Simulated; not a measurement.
# Ag(100) / 1 layer Ir(100) / Ag(100): resistance against film thickness, part 2 of 3

Wanted: interface resistance and thickness dependence for Ag(100) / 1 layer Ir(100) / Ag(100).

unnamed code; plane-wave DFT, PBE, PAW files; ballistic transport by layer matching (Landauer), zero bias.

So far. Step 2 (With 1 layer): The lead's potential steps by 17 meV from period to period, small in itself. The program estimates the junction's conductance to 7.3 % from the k-mesh, 4.5 % from the leads' distance from neutral and 11 % from their steps. Step 3 (With 3 layers, film layers 3): The conductance of the junction is 5.3e14 S/m², 13 % over the 4.7e14 S/m² of the last finished run, no more than the error estimates, leads' steps apart, of 7.3 and 6.9 % together.

### 4. With 5 layers, k-mesh 13×13×1, film layers 5

The stack now holds 5 film layers; the k-mesh follows the cell, and the energies span -0.27 to 0.27 eV.

System of this step: Ag(100) / 5 layers Ir(100) / Ag(100). The cell holds 13 atoms: 8 Ag and 5 Ir. Its edges and angles: a = 2.889 Å, b = 2.889 Å, c = 24.903 Å, α = 86.7°, β = 86.7°, γ = 90.0°. It derives from Ag and Ir. Regions: lead, 8 atoms (8 Ag); films, 5 atoms (5 Ir). The structure is stacked along c, and the current runs across the ab planes.

Input file input.yaml:

```yaml
crystal:
  lattice:
    - [2.8893797293, 0.0, 0.0]
    - [0.0, 2.8893797293, 0.0]
    - [1.4446898646, 1.4446898646, 24.8188466681]
  atoms:
    - { symbol: Ag, position: [0.9794198737, 0.9794198737, 0.0411602527] }
    - { symbol: Ag, position: [0.438259621, 0.438259621, 0.123480758] }
    - { symbol: Ag, position: [0.8970993683, 0.8970993683, 0.2058012634] }
    - { symbol: Ag, position: [0.3559391156, 0.3559391156, 0.2881217687] }
    - { symbol: Ir, position: [0.8182871914, 0.8182871914, 0.3634256171] }
    - { symbol: Ir, position: [0.2841435957, 0.2841435957, 0.4317128086] }
    - { symbol: Ir, position: [0.75, 0.75, 0.5] }
    - { symbol: Ir, position: [0.2158564043, 0.2158564043, 0.5682871914] }
    - { symbol: Ir, position: [0.6817128086, 0.6817128086, 0.6365743829] }
    - { symbol: Ag, position: [0.1440608844, 0.1440608844, 0.7118782313] }
    - { symbol: Ag, position: [0.6029006317, 0.6029006317, 0.7941987366] }
    - { symbol: Ag, position: [0.061740379, 0.061740379, 0.876519242] }
    - { symbol: Ag, position: [0.5205801263, 0.5205801263, 0.9588397473] }
kpoints:
  mp_grid: { grid: [13, 13, 1] }
hamiltonian:
  xc: pbe
scf:
  occupations: { method: fermi_dirac, width: 0.1 }
output:
  transmission:
    leads: [[0, 1]]
    kmesh: [26, 26]
    e_range: [-0.27, 0.27]
    de: 0.036
  write_potential: true
  write_density: true
  volumetric_format: npy
```

Started as:

```bash
> dft run input.yaml --threads 4 --pin off --max-ram 8192MiB --backend cpu --events-out ev --progress --plain --runs-dir out
```

Numbers of over 12 decimals in the logs are rounded to 6 here.

What it wrote:

```text
[...]
Crystal: 13 atoms, lattice volume = 207.201 Å³
Basis set: ecut = 420 eV, 4039 PW (Γ)
Bands: 143, of which v1, the nominal top of the filled ones, is band 119 counted from 1 (118 counted from 0)
Symmetry: 4 space group operations
k-points: 49 of 169
[...]
--- Transmission ---
  basis      : 69 plane waves across, 38 finite elements along
  points     : 183, standing for a mesh of 26 x 26
[...]
filled         : 42.0 meV over the level at which it is neutral
    channels       : 9.245562e-1 a spin
[...]
slowest decay  : 0.0419 /Å at (0.5000, 0.2308)
  junction   : crystal 0 to crystal 0, 0.70 to 23.47 Å
    transmission   : 5.062170e-1 a spin
[...]
resistance     : 9.6035e-4 Ω µm² beyond half of each lead's own
[key lines of the parts left out:]
SCF converged after 11 iterations
Free energy (F): -120398.884745 eV
Fermi energy:    20.167913 eV
```

It took 1.7 min on 4 threads of Arm Neoverse V2, shared host; peak memory 1.4 GiB; 6.5 min of CPU time.

Numbers from this step:

```
free energy                                                                : -120398.8847 eV
energy at zero smearing                                                    : -120398.7416 eV
Fermi energy                                                               : 20.17 eV
step of the lead's potential                                               : 13.6 meV
lead conductance per cell                                                  : 0.9229 G₀
conductance of the junction                                                : 4.70e14 S/m²
junction conductance per cell                                              : 0.5064 G₀
estimated errors of the junction's conductance                             : 0.2, 0, 8, 10.5, 1.3 % (energy step, band edges, k-mesh, leads' steps, distance from neutral)
area resistance that the stack adds (contact term taken off, spin by spin) : 0.9604 fΩ m²
```

Per spin. The transmission, zone mean by energy, zero at the Fermi level:

```csv
energy (eV),"transmission, zone mean"
-0.270,0.387
-0.234,0.396
-0.198,0.436
-0.162,0.466
-0.126,0.469
-0.090,0.493
-0.054,0.501
-0.018,0.505
0.018,0.506
0.054,0.527
0.090,0.523
0.126,0.502
0.162,0.496
0.198,0.495
0.234,0.475
0.270,0.458
```

The conductance of the junction is 4.7e14 S/m², 12 % under the 5.3e14 S/m² of the last finished run, no more than the error estimates, leads' steps apart, of 6.9 and 8 % together.

### 5. With 7 layers, k-mesh 13×13×1, film layers 7

The stack now holds 7 film layers; the k-mesh follows the cell, and the energies span -0.27 to 0.27 eV.

System of this step: Ag(100) / 7 layers Ir(100) / Ag(100). The cell holds 15 atoms: 8 Ag and 7 Ir. Cell: a = 2.889 Å, b = 2.889 Å, c = 28.282 Å, α = 87.1°, β = 87.1°, γ = 90.0°. It derives from Ag and Ir. Regions: lead, 8 atoms (8 Ag); films, 7 atoms (7 Ir). The structure is stacked along c, and the current runs across the ab planes.

Input file input.yaml:

```yaml
crystal:
  lattice:
    - [2.8893797293, 0.0, 0.0]
    - [0.0, 2.8893797293, 0.0]
    - [1.4446898646, 1.4446898646, 28.2084653354]
  atoms:
    - { symbol: Ag, position: [0.9818928469, 0.9818928469, 0.0362143062] }
    - { symbol: Ag, position: [0.4456785408, 0.4456785408, 0.1086429185] }
    - { symbol: Ag, position: [0.9094642346, 0.9094642346, 0.1810715308] }
    - { symbol: Ag, position: [0.3732499284, 0.3732499284, 0.2535001431] }
    - { symbol: Ir, position: [0.8401223789, 0.8401223789, 0.3197552423] }
    - { symbol: Ir, position: [0.3100815859, 0.3100815859, 0.3798368282] }
    - { symbol: Ir, position: [0.780040793, 0.780040793, 0.4399184141] }
    - { symbol: Ir, position: [0.25, 0.25, 0.5] }
    - { symbol: Ir, position: [0.719959207, 0.719959207, 0.5600815859] }
    - { symbol: Ir, position: [0.1899184141, 0.1899184141, 0.6201631718] }
    - { symbol: Ir, position: [0.6598776211, 0.6598776211, 0.6802447577] }
    - { symbol: Ag, position: [0.1267500716, 0.1267500716, 0.7464998569] }
    - { symbol: Ag, position: [0.5905357654, 0.5905357654, 0.8189284692] }
    - { symbol: Ag, position: [0.0543214592, 0.0543214592, 0.8913570815] }
    - { symbol: Ag, position: [0.5181071531, 0.5181071531, 0.9637856938] }
kpoints:
  mp_grid: { grid: [13, 13, 1] }
hamiltonian:
  xc: pbe
scf:
  occupations: { method: fermi_dirac, width: 0.1 }
output:
  transmission:
    leads: [[0, 1]]
    kmesh: [26, 26]
    e_range: [-0.27, 0.27]
    de: 0.036
  write_potential: true
  write_density: true
  volumetric_format: npy
```

What it wrote:

```text
[...]
Crystal: 15 atoms, lattice volume = 235.499 Å³
Basis set: ecut = 420 eV, 4579 PW (Γ)
Bands: 163, of which v1, the nominal top of the filled ones, is band 136 counted from 1 (135 counted from 0)
Symmetry: 4 space group operations
k-points: 49 of 169
[...]
--- Transmission ---
  basis      : 69 plane waves across, 44 finite elements along
  points     : 183, standing for a mesh of 26 x 26
[...]
filled         : 32.1 meV over the level at which it is neutral
    channels       : 9.245562e-1 a spin
[...]
slowest decay  : 0.0597 /Å at (0.5000, 0.2308)
  junction   : crystal 0 to crystal 0, 0.70 to 26.86 Å
    transmission   : 4.706557e-1 a spin
[...]
resistance     : 1.1689e-3 Ω µm² beyond half of each lead's own
[key lines of the parts left out:]
SCF converged after 11 iterations
Free energy (F): -144268.894182 eV
Fermi energy:    20.815958 eV
```

Run time: 2.2 min. Hardware: 4 threads; peak memory 1.8 GiB; 8.3 min of CPU time.

This step gave:

* free energy: -144268.8942 eV
* energy at zero smearing: -144268.7174 eV
* Fermi energy: 20.82 eV
* step of the lead's potential: 14.5 meV
* ballistic conductance of the lead: 8.55e14 S/m²
* estimated errors of the lead's conductance: 0, 4.6, 0.5 % (band edges, k-mesh, distance from neutral)
* lead conductance per cell: 0.9211 G₀
* conductance of the junction: 4.28e14 S/m²
* junction conductance per cell: 0.4607 G₀
* estimated errors of the junction's conductance: 0.4, 0, 11.2, 15.9, 2.4 % (energy step, band edges, k-mesh, leads' steps, distance from neutral)
* area resistance that the stack adds (contact term taken off, spin by spin): 1.169 fΩ m²

Per spin. Transmission, zone mean against energy, zero at the Fermi level:

```csv
energy (eV),"transmission, zone mean"
-0.270,0.316
-0.234,0.323
-0.198,0.353
-0.162,0.393
-0.126,0.417
-0.090,0.448
-0.054,0.438
-0.018,0.452
0.018,0.471
0.054,0.479
0.090,0.487
0.126,0.498
0.162,0.499
0.198,0.519
0.234,0.542
0.270,0.490
```

The conductance of the junction is 4.3e14 S/m², 9.0 % under the 4.7e14 S/m² of the last finished run, within the error estimates, leads' steps apart, of 8 and 11 %. The estimate from the leads' steps, 16 %, is larger still.

### 6. With 9 layers, k-mesh 13×13×1, film layers 9

The stack now holds 9 film layers; the k-mesh follows the cell, and the energies span -0.27 to 0.27 eV.

System of this step: Ag(100) / 9 layers Ir(100) / Ag(100). The cell holds 17 atoms: 8 Ag and 9 Ir. Cell: a = 2.889 Å, b = 2.889 Å, c = 31.664 Å, α = 87.4°, β = 87.4°, γ = 90.0°. It derives from Ag and Ir. Regions: lead, 8 atoms (8 Ag); films, 9 atoms (9 Ir). The structure is stacked along c, and the current runs across the ab planes.

Input file input.yaml:

```yaml
crystal:
  lattice:
    - [2.8893797293, 0.0, 0.0]
    - [0.0, 2.8893797293, 0.0]
    - [1.4446898646, 1.4446898646, 31.5980840026]
  atoms:
    - { symbol: Ag, position: [0.9838352541, 0.9838352541, 0.0323294919] }
    - { symbol: Ag, position: [0.4515057622, 0.4515057622, 0.0969884756] }
    - { symbol: Ag, position: [0.9191762703, 0.9191762703, 0.1616474594] }
    - { symbol: Ag, position: [0.3868467784, 0.3868467784, 0.2263064431] }
    - { symbol: Ir, position: [0.8572729178, 0.8572729178, 0.2854541644] }
    - { symbol: Ir, position: [0.3304546883, 0.3304546883, 0.3390906233] }
    - { symbol: Ir, position: [0.8036364589, 0.8036364589, 0.3927270822] }
    - { symbol: Ir, position: [0.2768182294, 0.2768182294, 0.4463635411] }
    - { symbol: Ir, position: [0.75, 0.75, 0.5] }
    - { symbol: Ir, position: [0.2231817706, 0.2231817706, 0.5536364589] }
    - { symbol: Ir, position: [0.6963635411, 0.6963635411, 0.6072729178] }
    - { symbol: Ir, position: [0.1695453117, 0.1695453117, 0.6609093767] }
    - { symbol: Ir, position: [0.6427270822, 0.6427270822, 0.7145458356] }
    - { symbol: Ag, position: [0.1131532216, 0.1131532216, 0.7736935569] }
    - { symbol: Ag, position: [0.5808237297, 0.5808237297, 0.8383525406] }
    - { symbol: Ag, position: [0.0484942378, 0.0484942378, 0.9030115244] }
    - { symbol: Ag, position: [0.5161647459, 0.5161647459, 0.9676705081] }
kpoints:
  mp_grid: { grid: [13, 13, 1] }
hamiltonian:
  xc: pbe
scf:
  occupations: { method: fermi_dirac, width: 0.1 }
output:
  transmission:
    leads: [[0, 1]]
    kmesh: [26, 26]
    e_range: [-0.27, 0.27]
    de: 0.036
  write_potential: true
  write_density: true
  volumetric_format: npy
```

What it wrote:

```text
[...]
Crystal: 17 atoms, lattice volume = 263.797 Å³
Basis set: ecut = 420 eV, 5109 PW (Γ)
Bands: 183, of which v1, the nominal top of the filled ones, is band 153 counted from 1 (152 counted from 0)
Symmetry: 4 space group operations
k-points: 49 of 169
[...]
--- Transmission ---
  basis      : 69 plane waves across, 51 finite elements along
  points     : 183, standing for a mesh of 26 x 26
[...]
filled         : 37.3 meV over the level at which it is neutral
    channels       : 9.245562e-1 a spin
[...]
slowest decay  : 0.0511 /Å at (0.5000, 0.2308)
  junction   : crystal 0 to crystal 0, 0.70 to 30.25 Å
    transmission   : 4.505014e-1 a spin
[...]
resistance     : 1.2658e-3 Ω µm² beyond half of each lead's own
[key lines of the parts left out:]
SCF converged after 11 iterations
Free energy (F): -168138.868405 eV
Fermi energy:    21.351718 eV
```

The job ended after 2.8 min (4 threads; peak memory 2.1 GiB).

This step gave:

- free energy: -168138.8684 eV
- energy at zero smearing: -168138.6479 eV
- Fermi energy: 21.35 eV
- step of the lead's potential: 14.3 meV
- ballistic conductance of the lead: 8.56e14 S/m²
- estimated errors of the lead's conductance: 0, 4.6, 0.6 % (band edges, k-mesh, distance from neutral)
- lead conductance per cell: 0.9220 G₀
- conductance of the junction: 4.11e14 S/m²
- junction conductance per cell: 0.4426 G₀
- estimated errors of the junction's conductance: 0.1, 0, 10.6, 15.8, 4.8 % (energy step, band edges, k-mesh, leads' steps, distance from neutral)
- area resistance that the stack adds (contact term taken off, spin by spin): 1.266 fΩ m²

Per spin. The transmission, zone mean by energy, zero at the Fermi level:

```csv
energy (eV),"transmission, zone mean"
-0.270,0.368
-0.234,0.352
-0.198,0.366
-0.162,0.385
-0.126,0.366
-0.090,0.378
-0.054,0.423
-0.018,0.438
0.018,0.451
0.054,0.471
0.090,0.473
0.126,0.432
0.162,0.436
0.198,0.441
0.234,0.483
0.270,0.470
```

The conductance of the junction is 4.1e14 S/m², 3.9 % under the 4.3e14 S/m² of the last finished run, within the error estimates, leads' steps apart, of 11 and 11 %. The estimate from the leads' steps, 16 %, is larger still.

### 7. All levels side by side

Times are for 4 threads of Arm Neoverse V2, shared host. The series side by side:

```csv
no.,film layers,"area resistance that the stack adds (contact term taken off, spin by spin) (fΩ m²)",conductance of the junction (S/m²),time,memory (GiB)
1,1,0.9468,4.73e14,2.9 min,1.2
2,3,0.7075,5.33e14,96 s,1.6
3,5,0.9604,4.70e14,1.7 min,1.4
4,7,1.169,4.28e14,2.2 min,1.8
5,9,1.266,4.11e14,2.8 min,2.1
```

[end of part 2 of 3]

[Logs are printed without paths, hosts, clocks, repeated set-up lines and the standing remarks that a program may print on its own settings, such as how far it seeks lower states.]

[Hosts, paths, dates, database ids (printed as entryN), source tags and the programs' standing remarks are cut or masked in the printed files.]
